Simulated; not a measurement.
## InSe (R3m): the gap up the ladder of methods

Aim: the gap of InSe (R3m) at several levels of theory on one structure, with the time that each takes.

Calculated with an electronic-structure code; density functionals, hybrids and G0W0, plane waves, PAW.

The database entry behind the starting cell differs from later determinations by our own check (c about 1.5 % long), so it need not match the best structure at ambient conditions.

### 1. Set-up

It takes space group R3m (No. 160, trigonal). The conventional cell has a = 4.000 Å, b = 4.000 Å, c = 25.320 Å, α = 90.00°, β = 90.00°, γ = 120.00°. In has 3 Se at 2.64 Å and 1 In at 2.82 Å nearest. In has 3 Se at 2.63 Å and 1 In at 2.82 Å nearest. Se has 3 In at 2.64 Å nearest. Nearest to Se lie 3 In at 2.63 Å. Farther neighbours and most contacts between anions are not listed.

The cell and positions come from the Crystallography Open Database and are kept as given unless a step says otherwise. The default PAW set here is soft_2. Its files were made with PBE.

### 2. LDA on the 6×6×6 mesh

This step: DFT, LDA, plane waves, PAW.

File input.yaml:

```yaml
crystal:
  lattice:
    - [2.0, 1.1547005384, 8.44]
    - [-2.0, 1.1547005384, 8.44]
    - [0.0, -2.3094010768, 8.44]
  atoms:
    - { symbol: In, position: [0.0, 0.0, 0.0] }
    - { symbol: In, position: [0.1114, 0.1114, 0.1114] }
    - { symbol: Se, position: [0.6165, 0.6165, 0.6165] }
    - { symbol: Se, position: [0.8281, 0.8281, 0.8281] }
kpoints:
  mp_grid: { grid: [6, 6, 6] }
  band_path:
    path:
      - [0.0, 0.0, 0.0]
      - [-0.5, -0.5, -0.5]
      - [-0.5, -0.17914517, -0.82085483]
      - [-0.17914517, 0.17914517, -0.5]
      - [0.0, 0.0, -0.5]
      - [0.0, 0.33957259, -0.33957259]
      - [-0.33957259, 0.0, -0.66042741]
      - [-0.5, 0.0, -0.5]
    npoints: 1
hamiltonian:
  xc: lda
scf:
  occupations: { method: fixed }
  n_extra_bands: 5
output:
  eigenvalues: true
  write_density: true
  write_potential: true
  elf: true
  volumetric_format: npy
```

On the command line:

```bash
> dft run input.yaml --threads 3 --pin off --max-ram 92160MiB --backend cuda --events-out ev --progress --plain --runs-dir out --devices 1 --max-vram 13GiB  # rebuilt from the run's record
```

Numbers of over 12 decimals in the logs are rounded to 6 here.

The program printed:

```text
basis.fft_grid_basis auto: the FFT boxes are laid along the combinations [[1, -1, 0], [0, 1, 0], [0, -1, 1]] of the cell's own vectors, 4.000, 8.750 and 4.000 Å long. The dense box has 27×60×27 points. Along the cell's own vectors, as sized, it would have 60×60×60, 4.94 times as many. Of the 6 symmetry operations that the crystal satisfies within crystal.symmetry.tolerance (time reversal apart; of a slab, those that  [...]
scf.n_extra_bands = 5 over 29 filled bands (N_el = 58.0): the run solves 34 bands
GPUs: using 1 of 1 available (devices: 1).
Engine: dft, x86_64-unknown-linux-gnu
Pseudopotentials: kind: paw
Pseudopotential: In, paw, valence charge 13, recommended cutoff 420 eV (normal), In.paw
Pseudopotential: Se, paw, valence charge 16, recommended cutoff 420 eV (normal), Se.paw
Functional definition: SPW92
  exchange = slater_x
  correlation = pw_c
device memory: the entry about to start is reckoned to put 1.8 GiB on a device that reports 46.1 GiB free (of which the cap on the GPU budget leaves the run 13.0 GiB)
GPU FFT provider: cuFFT
GPU libraries: cuBLAS 13.8.2, cuFFT 12.4.0, cuSOLVER 12.3.4
Crystal: 4 atoms, lattice volume = 116.948 Å³
Basis set: ecut = 420 eV, 2309 PW (Γ), FFT grids on a1−a2, a2, −a2+a3
Bands: 34, of which v1, the nominal top of the filled ones, is band 29 counted from 1 (28 counted from 0)
Symmetry: 6 space group operations
Space group: R3m (ITA 160), of the structure as read, at distance tolerance 4.9e-5 Å
k-points: 32 of 216 (time reversal used)
Non-local potential: In, projectors of the file, l = 0: 2, l = 1: 2, l = 2: 2, l = 3: 2
Non-local potential: Se, projectors of the file, l = 0: 2, l = 1: 2, l = 2: 3, l = 3: 1
PAW form: soft (Blöchl's): semilocal exchange-correlation on the pseudo side does not see the compensation charge
PAW frozen core: In, regenerated for the run's functional, and the local potential with it (the file was generated under x = pbe(κ = 0.804, μ = 0.219515), c = pbe(β = 0.066725))
PAW frozen core: Se, regenerated for the run's functional, and the local potential with it (the file was generated under x = pbe(κ = 0.804, μ = 0.219515), c = pbe(β = 0.066725))
PAW one-centre angular grid: In, 590 points (default); XC on 64 Gauss nodes
PAW one-centre angular grid: Se, 590 points (default); XC on 64 Gauss nodes
Initial density: superposition of atomic densities (neutral atoms: chi_scale 0, normalization atom), corrected by the library's trained network
Initial wavefunctions: pseudopotential atomic-orbital guess
GPU buffer pool allocated for 43740 grid points (all kernels)
GPU transforms: local potential and band sums: pruned to the plane-wave sphere, on 27×60×27
Functional: x = slater, c = lda
SCF iter   1: F=—  HF=-21682.729901 eV  |F-HF|=—  |Δ(HF+E_count)|=         —  Δρ=6.77e-3  dr2=5.87e-2  ethr=1.77e-3  ⟨swp⟩=4.9  Hψ=4022  notcnv=0  defer=96
preconditioner: auto → Resta (q_TF=auto, 2.427 Å⁻¹)  ε∞=3.5  [insulator: Δε(μ)=0.198 eV  Ē_g=13.372 eV  n_scr=30 (ndim 8)  ℏωp=21.2 eV  f_vac=0.086  ε∞_Penn≈3.5]
SCF iter   2: F=—  HF=-21682.715694 eV  |F-HF|=—  |Δ(HF+E_count)|=   1.42e-2  Δρ=2.83e-3  dr2=5.22e-3  ethr=1.01e-4  ⟨swp⟩=3.0  Hψ=2016  notcnv=0  defer=96
SCF iter   3: F=—  HF=-21682.714659 eV  |F-HF|=—  |Δ(HF+E_count)|=   1.04e-3  Δρ=9.37e-4  dr2=8.21e-4  ethr=9.00e-6  ⟨swp⟩=2.0  Hψ=1728  notcnv=0  defer=96
SCF iter   4: F=—  HF=-21682.714623 eV  |F-HF|=—  |Δ(HF+E_count)|=   3.57e-5  Δρ=2.53e-4  dr2=7.07e-5  ethr=1.42e-6  ⟨swp⟩=2.0  Hψ=1272  notcnv=0  defer=96
SCF iter   5: F=—  HF=-21682.714619 eV  |F-HF|=—  |Δ(HF+E_count)|=   3.63e-6  Δρ=4.95e-5  dr2=3.16e-6  ethr=1.22e-7  ⟨swp⟩=2.2  Hψ=1341  notcnv=0  defer=38
SCF iter   6: F=—  HF=-21682.714620 eV  |F-HF|=—  |Δ(HF+E_count)|=   1.22e-6  Δρ=9.79e-6  dr2=1.62e-7  ethr=5.45e-9  ⟨swp⟩=2.1  Hψ=1305  notcnv=0  defer=37
SCF iter   7: F=-21682.714620 eV  HF=-21682.714620 eV  |F-HF|=2.30e-9  |Δ(HF+E_count)|=   4.71e-8  Δρ=2.99e-6  dr2=1.35e-8  ethr=1.72e-10  ⟨swp⟩=8.8  Hψ=3709  notcnv=0
SCF 1 converged in 7 iterations: F = -21682.714620 eV  dr2 = 1.35e-8
[...]
device memory: the entry about to start is reckoned to put 1.6 GiB on a device that reports 45.5 GiB free (of which the cap on the GPU budget leaves the run 13.0 GiB)
NSCF: frozen V_eff on 8 k-points
SCF converged after 7 iterations
Free energy (F): -21682.714620 eV
Harris-Foulkes:  -21682.714620 eV  (|F-HF|=2.30e-9)
Internal energy: -21682.714620 eV  (E = F + TS)
E sigma→0 (E₀):  -21682.714620 eV
Fermi energy:    6.964270 eV
--- Per-component energies (eV) ---
  E_band       = -934.760669
  E_kinetic    = 725.189749
  E_local      = -7940.917388  (includes V_loc(G=0)·N_el)
  E_nonlocal   = -437.774500
  E_hartree    = 3648.682844
  E_xc         = -633.454240
  E_vxc        = -398.174480  (∫ρ·V_xc dr)
  E_paw        = -11685.239882  (= ΣΔE_a)
  E_vpaw       = -180.454364  (= ΣTr[D̂ρ^β])
  E_aug_tail   = -0.001186  (compensation charges beyond the density's cutoff)
  E_ewald      = -5364.203816
  E_core_change = 5.003797  (= ΣΔE_core)
  E_smearing   = -0.000000  (= −TS)
  E_closure    = 0.000000  (closes the sum)
  Σ components = -21682.714620   (vs F -21682.714620, Δ=0.00e0)
--- Band table (eV; the first three rows and the last of 32) ---
  k-point 0: bands = [... 25 lower, 5.6681, 5.6681, 5.7617, 5.7617, 8.5235, 8.8824, 11.2794, 11.2794, ... 1 higher]
  k-point 1: bands = [... 25 lower, 5.1120, 5.3415, 5.4778, 5.8908, 8.9718, 9.5813, 10.5748, 11.3990, ... 1 higher]
  k-point 2: bands = [... 25 lower, 4.8317, 4.8330, 4.9596, 5.7494, 8.3866, 8.8685, 10.6101, 11.0949, ... 1 higher]
  k-point 31: bands = [... 25 lower, 5.5986, 5.8380, 5.8380, 6.9643, 7.1795, 8.9561, 11.1945, 11.1945, ... 1 higher]
```

Run time: 7.4 s. Hardware: 1 × NVIDIA H100 80GB HBM3 (shared by 6 runs) with 3 threads of AMD EPYC 7R13 (Zen 3), shared host; peak memory 0.97 GiB; 7.4 s of CPU time.

Numbers from this step:

| Property | Result |
| --- | --- |
| gap | 0.2153 eV |
| valence top at | T |
| conduction bottom at | T |
| least direct gap | 0.2153 eV |

Over mesh and listed points the gap is 0.215 eV, direct, at k = (-0.500, -0.500, -0.500).

### 3. r2SCAN on the 6×6×6 mesh

Levels along a band path and on the mesh show where this functional puts the band edges.

This step: DFT, r2SCAN, plane waves, PAW.

input.yaml, the sections that differ from step 2:

```yaml
kpoints:
  mp_grid: { grid: [6, 6, 6] }
  band_path:
    path:
      - [[0.0, 0.0, 0.0], [-0.5, -0.5, -0.5], [-0.5, -0.17914517, -0.82085483]]
      - [[-0.17914517, 0.17914517, -0.5], [0.0, 0.0, -0.5], [0.0, 0.0, 0.0], [0.0, 0.33957259, -0.33957259]]
      - [[-0.33957259, 0.0, -0.66042741], [-0.5, 0.0, -0.5], [0.0, 0.0, 0.0]]
    npoints: 10
hamiltonian:
  xc: r2scan
scf:
  occupations: { method: fermi_dirac, width: 0.02 }
  n_extra_bands: 5
# crystal, output: as in step 2
```

The program printed:

```text
[...]
GPUs: using 1 of 1 available (devices: 1).
[...]
GPU FFT provider: cuFFT
GPU libraries: cuBLAS 13.8.2, cuFFT 12.4.0, cuSOLVER 12.3.4
Crystal: 4 atoms, lattice volume = 116.948 Å³
Basis set: ecut = 500 eV, 2965 PW (Γ), FFT grids on a1−a2, a2, −a2+a3, exchange–correlation on 120×256×120 points (64 copies of the dense FFT grid, shifted against one another)
Bands: 34, of which v1, the nominal top of the filled ones, is band 29 counted from 1 (28 counted from 0)
Symmetry: 6 space group operations
[...]
k-points: 32 of 216 (time reversal used)
[...]
GPU buffer pool allocated for 57600 grid points (all kernels)
[...]
SCF iter   1: F=—  HF=-22182.573568 eV  |F-HF|=—  |Δ(HF+E_count)|=         —  Δρ=5.84e-3  dr2=3.03e-2  dr2_τ=1.59e-2  ethr=1.77e-3  ⟨swp⟩=7.1  Hψ=4961  notcnv=0
[...]
SCF iter   7: F=-22182.588159 eV  HF=-22182.588159 eV  |F-HF|=2.01e-8  |Δ(HF+E_count)|=   2.80e-7  Δρ=4.93e-6  dr2=3.80e-8  dr2_τ=3.11e-9  ethr=1.72e-10  ⟨swp⟩=4.1  Hψ=3272  notcnv=0
SCF 1 converged in 7 iterations: F = -22182.588159 eV  dr2 = 3.80e-8
[...]
NSCF: frozen V_eff on 73 k-points
SCF converged after 7 iterations
Free energy (F): -22182.588159 eV
[...]
Internal energy: -22182.588159 eV  (E = F + TS)
E sigma→0 (E₀):  -22182.588159 eV
Fermi energy:    7.483713 eV
[...]
--- Band table (eV; the first three rows and the last of 32) ---
  k-point 0: bands = [... 25 lower, 5.6815, 5.6815, 5.7746, 5.7746, 9.1061, 9.6370, 11.7993, 11.7993, ... 1 higher]
  k-point 1: bands = [... 25 lower, 5.1352, 5.3546, 5.4886, 5.9777, 9.5446, 10.1889, 11.2051, 12.0308, ... 1 higher]
  k-point 2: bands = [... 25 lower, 4.8392, 4.8743, 4.9640, 5.8225, 8.8927, 9.4367, 11.2040, 11.6920, ... 1 higher]
  k-point 31: bands = [... 25 lower, 5.6113, 5.8510, 5.8510, 7.0503, 7.9172, 9.6821, 11.7170, 11.7170, ... 1 higher]
```

Elapsed: 6.8 s, on 1 × NVIDIA H100 80GB HBM3 (shared by 6 runs) with 3 threads; peak memory 1.1 GiB.

This step gave:

| Item | Value |
| --- | --- |
| filled bands | 29 |
| gap | 0.8669 eV |
| valence top at | T |
| conduction bottom at | T |
| least direct gap | 0.8669 eV |

Over mesh and path the gap is 0.867 eV, direct, at k = (-0.500, -0.500, -0.500). r2SCAN against LDA: 0.867 − 0.215 = +0.652 eV. The runs also differ in plane-wave cutoff (420 eV and 500 eV) and occupations, so how much of this comes from the functional alone is not known.

### 4. r2SCAN+SOC on the 6×6×6 mesh

This run has two-component orbitals with spin-orbit coupling.

This step: DFT, r2SCAN with spin-orbit coupling, plane waves, PAW.

input.yaml, the sections that differ from step 3:

```yaml
kpoints:
  mp_grid: { grid: [6, 6, 6] }
  band_path:
    path:
      - [0.0, 0.0, 0.0]
      - [-0.5, -0.5, -0.5]
      - [-0.5, -0.17914517, -0.82085483]
      - [-0.17914517, 0.17914517, -0.5]
      - [0.0, 0.0, -0.5]
      - [0.0, 0.33957259, -0.33957259]
      - [-0.33957259, 0.0, -0.66042741]
      - [-0.5, 0.0, -0.5]
    npoints: 1
scf:
  occupations: { method: fermi_dirac, width: 0.02 }
  n_extra_bands: 10
magnetization:
  noncollinear: true
  spin_orbit: true
output:
  eigenvalues: true
# crystal, hamiltonian: as in step 3
```

The program printed:

```text
[...]
GPUs: using 1 of 1 available (devices: 1).
[...]
non-collinear run that drives no moment, with spin-orbit: no starting moment large enough to seed its density (crystal.atoms[].spin), no starting occupations that ask for one, no magnetisation constraint and no magnetic field, so the semilocal B_xc is pinned to zero
[...]
GPU FFT provider: cuFFT
[...]
k-point 0: bands = [... 54 lower, 5.8162, 5.8162, 5.9129, 5.9129, 9.1057, 9.1057, 9.6235, 9.6235, ... 6 higher]
  k-point 1: bands = [... 54 lower, 5.4977, 5.5081, 5.9961, 6.0006, 9.5411, 9.5458, 10.1681, 10.1778, ... 6 higher]
  k-point 2: bands = [... 54 lower, 5.0075, 5.0166, 5.8242, 5.8362, 8.8797, 8.8978, 9.4261, 9.4477, ... 6 higher]
  k-point 31: bands = [... 54 lower, 5.9888, 5.9888, 7.0748, 7.0748, 7.9198, 7.9198, 9.6702, 9.6702, ... 6 higher]
[key lines of the parts left out:]
SCF converged after 10 iterations
Magnetization: |M| = 0.0000 μB,  M = (+0.0000, +0.0000, +0.0000) μB
Free energy (F): -22156.779341 eV
Fermi energy:    7.497336 eV
```

Wall time 14 s (1 × NVIDIA H100 80GB HBM3 (shared by 6 runs) with 3 threads); peak memory 1.2 GiB; 33 s of CPU time.

This step gave:

```yaml
gap: 0.8450 eV
valence_top_at: T
conduction_bottom_at: T
least_direct_gap: 0.8450 eV
```

Over mesh and listed points the gap is 0.845 eV, direct, at k = (-0.500, -0.500, -0.500). r2SCAN+SOC against r2SCAN: 0.845 − 0.867 = −0.022 eV, with the same mesh, set of files (read in its fully relativistic form for the spin-orbit run) and cutoff, and both edges at the same k points. The spin-orbit run sees mesh and listed points alone, so its gap is an upper bound: the coupling can move an edge off these points, the more so as this crystal has no centre of inversion, and the change over the zone, its sign included where it is small, is not known.

### 5. HSE06 on the 4×4×4 mesh

HSE06 mixes in a quarter of exact exchange at short range.

This step: DFT, HSE06, plane waves, PAW.

Changes to input.yaml since step 4:

```diff
@@ -11,3 +11,3 @@
 kpoints:
-  mp_grid: { grid: [6, 6, 6] }
+  mp_grid: { grid: [4, 4, 4] }
   band_path:
@@ -24,9 +24,6 @@
 hamiltonian:
-  xc: r2scan
+  xc: hse06
 scf:
-  occupations: { method: fermi_dirac, width: 0.02 }
-  n_extra_bands: 10
-magnetization:
-  noncollinear: true
-  spin_orbit: true
+  occupations: { method: fixed }
+  n_extra_bands: 5
 output:
```

The program printed:

```text
[...]
GPUs: using 1 of 1 available (devices: 1).
[...]
davidson cushion auto → on  (no smearing: the cushion is to keep the highest requested band from converging to the state above it; pin scf.eigensolver.cushion to override)
[...]
GPU FFT provider: cuFFT
GPU libraries: cuBLAS 13.8.2, cuFFT 12.4.0, cuSOLVER 12.3.4
Crystal: 4 atoms, lattice volume = 116.948 Å³
Basis set: ecut = 420 eV, 2309 PW (Γ), FFT grids on a1−a3, a2−a3, a3
[...]
Fermi energy:    6.872648 eV
[...]
--- Band table (eV; the first three rows and the last of 13) ---
  k-point 0: bands = [... 25 lower, 5.4224, 5.4224, 5.5209, 5.5209, 9.3239, 9.7482, 12.1149, 12.1149, ... 1 higher]
  k-point 1: bands = [... 25 lower, 4.6286, 4.7824, 4.9306, 5.7940, 9.5908, 9.8549, 11.6973, 11.9670, ... 1 higher]
  k-point 2: bands = [... 25 lower, 4.2761, 4.2931, 4.4073, 5.0859, 8.6823, 9.5948, 11.2506, 11.6105, ... 1 higher]
  k-point 12: bands = [... 25 lower, 5.3483, 5.6014, 5.6014, 6.8726, 8.0561, 9.8311, 12.0237, 12.0237, ... 1 higher]
[key lines of the parts left out:]
Free energy (F): -22146.860704 eV
```

Wall time 23 s (1 × NVIDIA H100 80GB HBM3 (shared by 6 runs) with 3 threads); peak memory 1.6 GiB; 42 s of CPU time.

This step gave:

| Property | Result |
| --- | --- |
| gap | 1.183 eV |
| valence top at | T |
| conduction bottom at | T |
| least direct gap | 1.183 eV |
| exact-exchange fraction | 0.25 |

Over mesh and listed points the gap is 1.183 eV, direct, at k = (-0.500, -0.500, -0.500). HSE06 against LDA: 1.183 − 0.215 = +0.968 eV. The runs also differ in mesh (6×6×6 and 4×4×4), so how much of this comes from the functional alone is not known.

### 6. PBE0 on the 4×4×4 mesh

PBE0 mixes in a quarter of exact exchange at all distances.

This step: DFT, PBE0, plane waves, PAW.

Changes to input.yaml since step 5:

```diff
@@ -24,3 +24,3 @@
 hamiltonian:
-  xc: hse06
+  xc: pbe0
 scf:
```

The program printed:

```text
[...]
GPUs: using 1 of 1 available (devices: 1).
[...]
GPU FFT provider: cuFFT
GPU libraries: cuBLAS 13.8.2, cuFFT 12.4.0, cuSOLVER 12.3.4
Crystal: 4 atoms, lattice volume = 116.948 Å³
Basis set: ecut = 420 eV, 2309 PW (Γ), FFT grids on a1−a3, a2−a3, a3
Bands: 34, of which v1, the nominal top of the filled ones, is band 29 counted from 1 (28 counted from 0)
Symmetry: 6 space group operations
[...]
k-points: 13 of 64 (time reversal used)
[...]
Fermi energy:    6.554882 eV
[...]
--- Band table (eV; the first three rows and the last of 13) ---
  k-point 0: bands = [... 25 lower, 5.0602, 5.0602, 5.1594, 5.1594, 9.6604, 10.0745, 12.4772, 12.4772, ... 1 higher]
  k-point 1: bands = [... 25 lower, 4.2558, 4.4128, 4.5634, 5.4368, 9.9158, 10.1975, 12.0452, 12.3254, ... 1 higher]
  k-point 2: bands = [... 25 lower, 3.8916, 3.9153, 4.0305, 4.7211, 8.9951, 9.9391, 11.5985, 11.9618, ... 1 higher]
  k-point 12: bands = [... 25 lower, 4.9840, 5.2427, 5.2427, 6.5549, 8.3342, 10.1647, 12.3821, 12.3821, ... 1 higher]
[key lines of the parts left out:]
Free energy (F): -22145.326418 eV
```

Elapsed: 26 s, on 1 × NVIDIA H100 80GB HBM3 (shared by 6 runs) with 3 threads; peak memory 1.6 GiB.

This step gave:

```
gap                     : 1.779 eV
valence top at          : T
conduction bottom at    : T
least direct gap        : 1.779 eV
exact-exchange fraction : 0.25
```

Over mesh and listed points the gap is 1.779 eV, direct, at k = (-0.500, -0.500, -0.500). PBE0 against HSE06: 1.779 − 1.183 = +0.596 eV, with the same mesh, files and cutoff, and both edges at the same k points.

### 7. G0W0@r2SCAN, 4×4×4 mesh, 751 empty bands, screening to 200 eV

G0W0 replaces the xc potential by a self-energy built once from the orbitals of the start. Levels are corrected in the window of bands that the input names, at points of the mesh.

This step: G0W0 on r2SCAN, plane waves, PAW.

File input.yaml:

```yaml
crystal:
  lattice:
    - [2.0, 1.1547005384, 8.44]
    - [-2.0, 1.1547005384, 8.44]
    - [0.0, -2.3094010768, 8.44]
  atoms:
    - { symbol: In, position: [0.0, 0.0, 0.0] }
    - { symbol: In, position: [0.1114, 0.1114, 0.1114] }
    - { symbol: Se, position: [0.6165, 0.6165, 0.6165] }
    - { symbol: Se, position: [0.8281, 0.8281, 0.8281] }
kpoints:
  mp_grid: { grid: [4, 4, 4] }
hamiltonian:
  xc: r2scan
scf:
  occupations: { method: fixed }
gw:
  n_empty_bands: 751
  ecut_chi: 200.0
  qp_bands: [v2, c2]
  qp_kpoints: band_edges
  screening: { model: contour_deformation }
```

The program printed:

```text
GPUs: using 1 of 1 available (devices: 1).
[...]
GPU FFT provider: cuFFT
GPU libraries: cuBLAS 13.8.2, cuFFT 12.4.0, cuSOLVER 12.3.4
Crystal: 4 atoms, lattice volume = 116.948 Å³
Basis set: ecut = 500 eV, 2965 PW (Γ), exchange–correlation on 256×256×256 points (64 copies of the dense FFT grid, shifted against one another)
Bands: 35, of which v1, the nominal top of the filled ones, is band 29 counted from 1 (28 counted from 0)
[...]
2    31      9.3540    -9.6547    -3.9431   -13.6887  0.7836     9.4451     9.4449  root
[...]
12    28      5.8666   -18.3293     1.5683   -16.1895  0.7631     5.2867     5.2951  root
    12    29      7.0613   -16.3134     0.6908   -15.0772  0.7783     6.5115     6.5160  root
    12    30      7.9252   -10.1624    -3.4768   -13.6002  0.8009     7.8862     7.8862  root
    12    31      9.6901    -8.0609    -4.1335   -12.2070  0.7940     9.7026     9.7026  root
[key lines of the parts left out:]
SCF converged after 7 iterations
Free energy (F): -22182.526813 eV
Fermi energy:    7.061300 eV
```

It took 1.8 min on 1 × NVIDIA H100 80GB HBM3 (shared by 6 runs) with 3 threads; peak memory 3.6 GiB; 3.2 min of CPU time.

This step gave:

- bands summed: 780
- RPA ε∞ on this mesh (eigenvalues): 7.958, 7.958, 10.50
- plane waves in the screening matrix: 733
- G0W0 gap over the corrected points: 1.370 eV
- k of the valence top: -0.5, -0.5, -0.5
- k of the conduction bottom: -0.5, -0.5, -0.5
- starting gap on the mesh: 0.8639 eV
- Z at the valence top: 0.7783
- Z at the conduction bottom: 0.8009
- least direct G0W0 gap over the corrected points: 1.370 eV

Over 9 of 13 irreducible mesh points the G0W0 gap is 1.370 eV, direct, at k = (-0.500, -0.500, -0.500). The r2SCAN gap of this run on the mesh is 0.864 eV. The two states that bound the G0W0 gap lie that far apart at the start, so the correction of the gap is 1.370 − 0.864 = +0.506 eV.

[end of part 1 of 2]

[Paths, hosts, dates, memory and timing lines, banners, echoed tables and standing remarks are left out of the program output.]

[Logs are printed without paths, hosts, clocks, repeated set-up lines and the standing remarks that a program may print on its own settings, such as how far it seeks lower states.]

[Runs of the session that timed out or met a known fault of the program may be left out.]

[Cells called generated may have been cut or substituted from an entry of the Crystallography Open Database or the Materials Project.]

[Hosts, paths, dates, database ids (printed as entryN), source tags and the programs' standing remarks are cut or masked in the printed files.]

[Where an RPA ε∞ is given, it is that of the G0W0 mesh and is not shown converged in it. Names of k-points follow the symmetry that the program found, which can be lower than the space group named. Band edges on a path are those of the sampled points; other points can move an edge, and change direct to indirect where valleys lie close.]

[Hybrid gaps are those of their k-mesh and are not shown converged in it.]
